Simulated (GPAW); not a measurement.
# 1T-VS2 monolayer in an electric field

Aim: the dipole that a field along the normal induces in 1T-VS2 monolayer.

Main program and level: GPAW 26.7.0; GPAW, PAW setups; layer in a repeated cell with vacuum, relaxation of atoms and in-plane cell, in the first sound run; inputs show where later runs differ.

## (1) Starting point

The cell holds 3 atoms: 2 S and 1 V. Cell: a = 3.170 Å, b = 3.170 Å, c = 21.248 Å, α = 90.0°, β = 90.0°, γ = 120.0°. Vacuum lies along c.

## (2) Relaxing the atoms

Forces are removed first; all later runs use this geometry.

Input file run.py:

```python
import json
import numpy as np
from ase import Atoms
from ase.filters import FrechetCellFilter
from ase.optimize import BFGS
from gpaw import GPAW, PW

slab = Atoms(
    ['S', 'V', 'S'],
    positions=[
        [1.58500, 0.91510, 9.00000],
        [0.00000, 0.00000, 10.62425],
        [-0.00000, 1.83020, 12.24849]],
    cell=[[3.17, 0.0, 0.0], [-1.585, 2.7453, 0.0], [0.0, 0.0, 21.2485]],
    pbc=[True, True, True],
    magmoms=[0.0, 1.0, 0.0])

slab.calc = GPAW(mode=PW(600), xc='PBE', kpts={'size': (12, 12, 1), 'gamma': True},
                 occupations={'name': 'fermi-dirac', 'width': 0.05}, nbands='160%',
                 convergence={'density': 1e-05}, maxiter=200,
                 symmetry={'tolerance': 1e-3}, txt='slab.txt')
result = {}
# The in-plane cell is free; stress needs a cell that repeats along all three vectors
path = []
opt = BFGS(FrechetCellFilter(slab, mask=[1, 1, 0, 0, 0, 1]), maxstep=0.2)
opt.attach(lambda: path.append((slab.get_potential_energy(), slab.positions.tolist(), slab.get_forces().tolist())))
result['relaxed'] = bool(opt.run(fmax=0.02, steps=45))
result['path'] = path
result['cell'] = slab.cell.tolist()
print('in-plane lattice', slab.cell.cellpar().round(4)[[0, 1, 5]])
energy = slab.get_potential_energy()
fermi = slab.calc.get_fermi_level()
v = slab.calc.get_electrostatic_potential().mean((0, 1)) - fermi
n = slab.calc.get_pseudo_density().mean((0, 1))
L = slab.cell[2, 2]
z = np.arange(len(v)) * L / len(v)
low, high = slab.positions[:, 2].min(), slab.positions[:, 2].max()
below, above = np.interp([low - 6.8, high + 6.8], z, v)
slopes = [np.interp(x, z, np.gradient(v, z)) for x in (low - 6.8, high + 6.8)]
eps = np.array([[slab.calc.get_eigenvalues(k, s) for k in range(len(slab.calc.get_ibz_k_points()))]
                for s in range(slab.calc.get_number_of_spins())]) - fermi
top, bottom = eps[eps < 0].max(), eps[eps > 0].min()
dipole = slab.get_dipole_moment()[2]
print(f'energy {energy:.4f} eV, Fermi level {fermi:.4f} eV, dipole {dipole:.5f} e A')
print(f'potential 6.8 A off the faces, from the Fermi level: lower {below:.4f} eV, upper {above:.4f} eV')
print(f'slope of the potential there: lower {slopes[0]:.5f}, upper {slopes[1]:.5f} eV/A')
print(f'nearest levels on the mesh: {top:.4f} and {bottom:.4f} eV')
print('magnetic moment', round(slab.get_magnetic_moment(), 3))
result.update(energy=energy, fermi=fermi, dipole=dipole, below=below, above=above, slopes=slopes, edges=[top, bottom],
              z=z.tolist(), v=v.tolist(), n=n.tolist(), positions=slab.positions.tolist(),
              forces=slab.get_forces(apply_constraint=False).tolist(), moments=slab.get_magnetic_moments().tolist())
json.dump(result, open('result.json', 'w'))
```

Started as:

```console
OMP_NUM_THREADS=1 OPENBLAS_NUM_THREADS=1 python run.py
```

Log:

```text
Step          Energy          fmax
BFGS:    0      -18.994246        1.792880
BFGS:    1      -19.084639        1.508682
BFGS:    2      -19.239467        0.541755
BFGS:    3      -19.257629        0.244531
BFGS:    4      -19.260146        0.236801
BFGS:    5      -19.271835        0.075979
BFGS:    6      -19.272617        0.022507
BFGS:    7      -19.272705        0.001989
in-plane lattice [  3.1912   3.1912 120.    ]
energy -19.2645 eV, Fermi level -2.1390 eV, dipole -0.00006 e A
potential 6.8 A off the faces, from the Fermi level: lower 5.5232 eV, upper 5.5235 eV
slope of the potential there: lower -0.00005, upper -0.00008 eV/A
nearest levels on the mesh: -0.0691 and 0.0043 eV
magnetic moment 0.352
```

Elapsed: 13 min, on 1 thread of Intel Xeon Platinum 8488C (Sapphire Rapids), shared host; peak memory 0.6 GiB.

This step gave:

```
dipole along the normal                    : -5.89e-5 e·Å
levels nearest the Fermi level on the mesh : -0.06910, 0.004298 eV from the Fermi level
site moments                               : -0.02204, 0.3606, -0.02204 μB
sum of the site moments                    : 0.3165 μB
```

The electrostatic potential energy of an electron (without an applied field's), less the Fermi level, planar mean by z:

z (Å), electrostatic potential energy of an electron (without an applied field's), less the Fermi level, planar mean (eV) and a bar from the least value:
```
      0.0        5.5 ##############################
      0.5        5.5 ##############################
      1.0        5.5 ##############################
      1.5        5.5 ##############################
      2.0        5.5 ##############################
      2.5        5.5 ##############################
      3.0        5.5 ##############################
      3.5        5.5 ##############################
      4.0        5.5 ##############################
      4.5        5.5 ##############################
      5.0        5.5 ##############################
      5.5        5.5 ##############################
      6.0        5.5 ##############################
      6.5        5.5 ##############################
      7.0        5.5 ##############################
      7.5        5.3 ##############################
      8.0        4.2 ############################
      8.5       -0.8 ######################
      9.0      -16.1 ##
      9.5      -10.9 #########
     10.0       -6.1 ###############
     10.5      -14.1 #####
     11.0       -9.9 ##########
     11.5       -6.0 ###############
     12.0      -17.8 
     12.5       -7.2 ##############
     13.0        2.6 ##########################
     13.5        4.9 #############################
     14.0        5.4 ##############################
     14.5        5.5 ##############################
     15.0        5.5 ##############################
     15.5        5.5 ##############################
     16.0        5.5 ##############################
     16.5        5.5 ##############################
     17.0        5.5 ##############################
     17.5        5.5 ##############################
     18.0        5.5 ##############################
     18.5        5.5 ##############################
     19.0        5.5 ##############################
     19.5        5.5 ##############################
     20.0        5.5 ##############################
     20.5        5.5 ##############################
     21.0        5.5 ##############################
```

Pseudo valence density, planar mean against z:

z (Å), pseudo valence density, planar mean (e/Å³) and a bar:
```
      6.0       0.00 
      6.5       0.00 
      7.0       0.00 
      7.5       0.02 
      8.0       0.07 #
      8.5       0.28 #####
      9.0       0.40 ########
      9.5       0.49 ##########
     10.0       0.50 ##########
     10.5       1.54 ##############################
     11.0       0.89 #################
     11.5       0.47 #########
     12.0       0.42 ########
     12.5       0.39 ########
     13.0       0.16 ###
     13.5       0.03 #
     14.0       0.01 
     14.5       0.00 
     15.0       0.00 
     15.5       0.00
```

Site moment by atom:

| atom | site moment (μB) |
| --- | --- |
| S1 | -0.022 |
| V2 | 0.361 |
| S3 | -0.022 |

The relaxation lowered the energy of the cell by 0.279 eV (energies extrapolated to zero smearing; the optimiser's log prints free energies). The largest force left on a free atom is 0.0020 eV/Å.

## (3) Plane waves, PBE

The work function is the vacuum plateau of the electrostatic potential less the Fermi level; a dipole layer lets the two faces have plateaus of their own.

This step: GPAW, PAW setups; slab in vacuum (GPAW 26.7.0).

The cell differs from the one that the last finished run ended in (c 21.248 → 20.945 Å).

run.py: that of step 2 with these lines changed.

```diff
@@ -3,4 +3,2 @@
 from ase import Atoms
-from ase.filters import FrechetCellFilter
-from ase.optimize import BFGS
 from gpaw import GPAW, PW
@@ -10,22 +8,15 @@
     positions=[
-        [1.58500, 0.91510, 9.00000],
-        [0.00000, 0.00000, 10.62425],
-        [-0.00000, 1.83020, 12.24849]],
-    cell=[[3.17, 0.0, 0.0], [-1.585, 2.7453, 0.0], [0.0, 0.0, 21.2485]],
-    pbc=[True, True, True],
+        [1.59560, 0.92122, 9.00000],
+        [-0.00000, -0.00000, 10.47235],
+        [0.00000, 1.84243, 11.94468]],
+    cell=[[3.19119, 0.0, 0.0], [-1.5956, 2.76365, 0.0], [0.0, 0.0, 20.9447]],
+    pbc=[True, True, False],
     magmoms=[0.0, 1.0, 0.0])
 
-slab.calc = GPAW(mode=PW(600), xc='PBE', kpts={'size': (12, 12, 1), 'gamma': True},
+slab.calc = GPAW(mode=PW(400), xc='PBE', kpts={'size': (12, 12, 1), 'gamma': True},
                  occupations={'name': 'fermi-dirac', 'width': 0.05}, nbands='160%',
                  convergence={'density': 1e-05}, maxiter=200,
+                 poissonsolver={'dipolelayer': 'xy'},
                  symmetry={'tolerance': 1e-3}, txt='slab.txt')
 result = {}
-# The in-plane cell is free; stress needs a cell that repeats along all three vectors
-path = []
-opt = BFGS(FrechetCellFilter(slab, mask=[1, 1, 0, 0, 0, 1]), maxstep=0.2)
-opt.attach(lambda: path.append((slab.get_potential_energy(), slab.positions.tolist(), slab.get_forces().tolist())))
-result['relaxed'] = bool(opt.run(fmax=0.02, steps=45))
-result['path'] = path
-result['cell'] = slab.cell.tolist()
-print('in-plane lattice', slab.cell.cellpar().round(4)[[0, 1, 5]])
 energy = slab.get_potential_energy()
```

Log:

```text
energy -19.2252 eV, Fermi level -2.0905 eV, dipole -0.00013 e A
potential 6.8 A off the faces, from the Fermi level: lower 5.5232 eV, upper 5.5258 eV
slope of the potential there: lower 0.00002, upper -0.00002 eV/A
nearest levels on the mesh: -0.0660 and 0.0072 eV
magnetic moment 0.347
```

The job ended after 61 s (1 thread; peak memory 0.24 GiB).

Numbers from this step:

| Item | Value |
| --- | --- |
| dipole along the normal | -1.32e-4 e·Å |
| levels nearest the Fermi level on the mesh | -0.06604, 0.007236 eV from the Fermi level |
| upper work function | 5.526 eV |
| lower work function | 5.523 eV |
| site moments | -0.02175, 0.3554, -0.02175 μB |
| sum of the site moments | 0.3119 μB |

The electrostatic potential energy of an electron (without an applied field's), less the Fermi level, planar mean by z:

| z (Å) | electrostatic potential energy of an electron (without an applied field's), less the Fermi level, planar mean (eV) |
| --- | --- |
| 0 | 5.52 |
| 1 | 5.52 |
| 2 | 5.52 |
| 3 | 5.52 |
| 4 | 5.52 |
| 5 | 5.52 |
| 6 | 5.52 |
| 7 | 5.43 |
| 8 | 3.37 |
| 9 | -18.5 |
| 10 | -8.13 |
| 11 | -7.20 |
| 12 | -18.0 |
| 13 | 3.71 |
| 14 | 5.45 |
| 15 | 5.52 |
| 16 | 5.53 |
| 17 | 5.53 |
| 18 | 5.53 |
| 19 | 5.53 |
| 20 | 5.53 |

Pseudo valence density, planar mean against z:

| z (Å) | pseudo valence density, planar mean (e/Å³) |
| --- | --- |
| 0.00 | 0 |
| 0.64 | 0 |
| 1.07 | 0 |
| 1.71 | 0 |
| 2.14 | 0 |
| 2.78 | 0 |
| 3.42 | 0 |
| 3.85 | 0 |
| 4.49 | 2.3e-6 |
| 5.13 | 1.5e-5 |
| 5.56 | 5.5e-5 |
| 6.20 | 3.9e-4 |
| 6.63 | 0.00149 |
| 7.27 | 0.0115 |
| 7.91 | 0.0885 |
| 8.34 | 0.272 |
| 8.98 | 0.387 |
| 9.62 | 0.463 |
| 10.04 | 0.747 |
| 10.69 | 1.34 |
| 11.11 | 0.484 |
| 11.75 | 0.462 |
| 12.40 | 0.379 |
| 12.82 | 0.163 |
| 13.46 | 0.0230 |
| 14.11 | 0.00292 |
| 14.53 | 7.6e-4 |
| 15.17 | 1.1e-4 |
| 15.60 | 2.9e-5 |
| 16.24 | 4.3e-6 |
| 16.88 | 0 |
| 17.31 | 0 |
| 17.95 | 0 |
| 18.59 | 0 |
| 19.02 | 0 |
| 19.66 | 0 |
| 20.09 | 0 |
| 20.73 | 0 |

The potential is flat to 1.6e-5 eV/Å where it is read, so the vacuum is wide enough.

## (4) Field on

A uniform field along the normal polarises the slab; the atoms stay fixed, so this is the electronic response alone.

run.py: that of step 3 with these lines changed.

```diff
@@ -4,2 +4,3 @@
 from gpaw import GPAW, PW
+from gpaw.external import ConstantElectricField
 
@@ -19,2 +20,3 @@
                  poissonsolver={'dipolelayer': 'xy'},
+                 external=ConstantElectricField(-0.2, [0, 0, 1]),
                  symmetry={'tolerance': 1e-3}, txt='slab.txt')
```

Log:

```text
energy -19.2300 eV, Fermi level -2.0920 eV, dipole -0.04844 e A
potential 6.8 A off the faces, from the Fermi level: lower 5.0297 eV, upper 6.0235 eV
slope of the potential there: lower 0.00002, upper -0.00001 eV/A
nearest levels on the mesh: -0.0661 and 0.0072 eV
magnetic moment 0.347
```

Wall time 3 min (1 thread); peak memory 0.4 GiB.

Numbers from this step:

| Property | Result |
| --- | --- |
| dipole along the normal | -0.04844 e·Å |
| levels nearest the Fermi level on the mesh | -0.06607, 0.007217 eV from the Fermi level |
| site moments | -0.02135, 0.3554, -0.02214 μB |
| potential below the slab, the applied field's own ramp left out | 5.030 eV from the Fermi level |
| potential above the slab, the applied field's own ramp left out | 6.024 eV from the Fermi level |

Electrostatic potential energy of an electron (without an applied field's), less the Fermi level, planar mean against z:

z (Å), electrostatic potential energy of an electron (without an applied field's), less the Fermi level, planar mean (eV) and a bar from the least value:
```
      0.0        5.5 #############################
      0.5        5.0 #############################
      1.0        5.0 #############################
      1.5        5.0 #############################
      2.0        5.0 #############################
      2.5        5.0 #############################
      3.0        5.0 #############################
      3.5        5.0 #############################
      4.0        5.0 #############################
      4.5        5.0 #############################
      5.0        5.0 #############################
      5.5        5.0 #############################
      6.0        5.0 #############################
      6.5        5.0 #############################
      7.0        4.9 #############################
      7.5        4.6 ############################
      8.0        2.9 ##########################
      8.5       -4.7 #################
      9.0      -18.8 
      9.5       -7.5 ##############
     10.0       -8.2 #############
     10.5      -14.7 #####
     11.0       -7.1 ##############
     11.5       -8.3 #############
     12.0      -17.7 #
     12.5       -2.5 ####################
     13.0        4.2 ############################
     13.5        5.6 ##############################
     14.0        5.9 ##############################
     14.5        6.0 ##############################
     15.0        6.0 ##############################
     15.5        6.0 ##############################
     16.0        6.0 ##############################
     16.5        6.0 ##############################
     17.0        6.0 ##############################
     17.5        6.0 ##############################
     18.0        6.0 ##############################
     18.5        6.0 ##############################
     19.0        6.0 ##############################
     19.5        6.0 ##############################
     20.0        6.0 ##############################
     20.5        6.0 ##############################
```

The dipole is now -0.0484 e Å, against -1.3e-4 in the run without a field.

## (5) Field on

run.py: that of step 4 with these lines changed.

```diff
@@ -20,3 +20,3 @@
                  poissonsolver={'dipolelayer': 'xy'},
-                 external=ConstantElectricField(-0.2, [0, 0, 1]),
+                 external=ConstantElectricField(-0.1, [0, 0, 1]),
                  symmetry={'tolerance': 1e-3}, txt='slab.txt')
```

Log:

```text
energy -19.2264 eV, Fermi level -2.0909 eV, dipole -0.02422 e A
potential 6.8 A off the faces, from the Fermi level: lower 5.2766 eV, upper 5.7735 eV
slope of the potential there: lower 0.00002, upper -0.00001 eV/A
nearest levels on the mesh: -0.0662 and 0.0071 eV
magnetic moment 0.347
```

Wall time 2.8 min (1 thread); peak memory 0.41 GiB.

Numbers from this step:

* dipole along the normal: -0.02422 e·Å
* levels nearest the Fermi level on the mesh: -0.06617, 0.007108 eV from the Fermi level
* site moments: -0.02157, 0.3556, -0.02196 μB
* sum of the site moments: 0.3121 μB
* potential below the slab, the applied field's own ramp left out: 5.277 eV from the Fermi level
* potential above the slab, the applied field's own ramp left out: 5.773 eV from the Fermi level

Electrostatic potential energy of an electron (without an applied field's), less the Fermi level, planar mean against z:

| z (Å) | electrostatic potential energy of an electron (without an applied field's), less the Fermi level, planar mean (eV) |
| --- | --- |
| 0.0 | 5.53 |
| 0.5 | 5.28 |
| 1.0 | 5.28 |
| 1.5 | 5.28 |
| 2.0 | 5.28 |
| 2.5 | 5.28 |
| 3.0 | 5.28 |
| 3.5 | 5.28 |
| 4.0 | 5.28 |
| 4.5 | 5.28 |
| 5.0 | 5.28 |
| 5.5 | 5.28 |
| 6.0 | 5.27 |
| 6.5 | 5.26 |
| 7.0 | 5.19 |
| 7.5 | 4.85 |
| 8.0 | 3.15 |
| 8.5 | -4.53 |
| 9.0 | -18.6 |
| 9.5 | -7.41 |
| 10.0 | -8.17 |
| 10.5 | -14.7 |
| 11.0 | -7.15 |
| 11.5 | -8.38 |
| 12.0 | -17.9 |
| 12.5 | -2.65 |
| 13.0 | 3.93 |
| 13.5 | 5.39 |
| 14.0 | 5.69 |
| 14.5 | 5.76 |
| 15.0 | 5.77 |
| 15.5 | 5.77 |
| 16.0 | 5.77 |
| 16.5 | 5.77 |
| 17.0 | 5.77 |
| 17.5 | 5.77 |
| 18.0 | 5.77 |
| 18.5 | 5.77 |
| 19.0 | 5.77 |
| 19.5 | 5.77 |
| 20.0 | 5.77 |
| 20.5 | 5.77 |

The dipole is now -0.0242 e Å, against -1.3e-4 in the run without a field.

## (6) In a field

run.py: that of step 5 with these lines changed.

```diff
@@ -20,3 +20,3 @@
                  poissonsolver={'dipolelayer': 'xy'},
-                 external=ConstantElectricField(-0.1, [0, 0, 1]),
+                 external=ConstantElectricField(-0.05, [0, 0, 1]),
                  symmetry={'tolerance': 1e-3}, txt='slab.txt')
```

Log:

```text
energy -19.2255 eV, Fermi level -2.0906 eV, dipole -0.01211 e A
potential 6.8 A off the faces, from the Fermi level: lower 5.4004 eV, upper 5.6489 eV
slope of the potential there: lower 0.00002, upper -0.00001 eV/A
nearest levels on the mesh: -0.0661 and 0.0072 eV
magnetic moment 0.347
```

Wall time 2.6 min (1 thread); peak memory 0.4 GiB.

The electrostatic potential energy of an electron (without an applied field's), less the Fermi level, planar mean by z:

| z (Å) | electrostatic potential energy of an electron (without an applied field's), less the Fermi level, planar mean (eV) |
| --- | --- |
| 0.0 | 5.52 |
| 0.5 | 5.40 |
| 1.0 | 5.40 |
| 1.5 | 5.40 |
| 2.0 | 5.40 |
| 2.5 | 5.40 |
| 3.0 | 5.40 |
| 3.5 | 5.40 |
| 4.0 | 5.40 |
| 4.5 | 5.40 |
| 5.0 | 5.40 |
| 5.5 | 5.40 |
| 6.0 | 5.40 |
| 6.5 | 5.38 |
| 7.0 | 5.31 |
| 7.5 | 4.97 |
| 8.0 | 3.26 |
| 8.5 | -4.43 |
| 9.0 | -18.6 |
| 9.5 | -7.36 |
| 10.0 | -8.15 |
| 10.5 | -14.7 |
| 11.0 | -7.18 |
| 11.5 | -8.43 |
| 12.0 | -18.0 |
| 12.5 | -2.74 |
| 13.0 | 3.82 |
| 13.5 | 5.28 |
| 14.0 | 5.57 |
| 14.5 | 5.63 |
| 15.0 | 5.65 |
| 15.5 | 5.65 |
| 16.0 | 5.65 |
| 16.5 | 5.65 |
| 17.0 | 5.65 |
| 17.5 | 5.65 |
| 18.0 | 5.65 |
| 18.5 | 5.65 |
| 19.0 | 5.65 |
| 19.5 | 5.65 |
| 20.0 | 5.65 |
| 20.5 | 5.65 |

## (7) Field on

run.py: that of step 6 with these lines changed.

```diff
@@ -20,3 +20,3 @@
                  poissonsolver={'dipolelayer': 'xy'},
-                 external=ConstantElectricField(-0.05, [0, 0, 1]),
+                 external=ConstantElectricField(0.05, [0, 0, 1]),
                  symmetry={'tolerance': 1e-3}, txt='slab.txt')
```

Log:

```text
energy -19.2255 eV, Fermi level -2.0906 eV, dipole 0.01211 e A
potential 6.8 A off the faces, from the Fermi level: lower 5.6489 eV, upper 5.4004 eV
slope of the potential there: lower 0.00001, upper -0.00002 eV/A
nearest levels on the mesh: -0.0661 and 0.0072 eV
magnetic moment 0.347
```

Wall time 2.6 min (1 thread); peak memory 0.41 GiB.

(Continued in part 2 of 2.)

[Logs are printed without paths, hosts, clocks, repeated set-up lines and the standing remarks that a program may print on its own settings, such as how far it seeks lower states.]

[Hosts, paths, dates, database ids (printed as entryN), source tags and the programs' standing remarks are cut or masked in the printed files.]
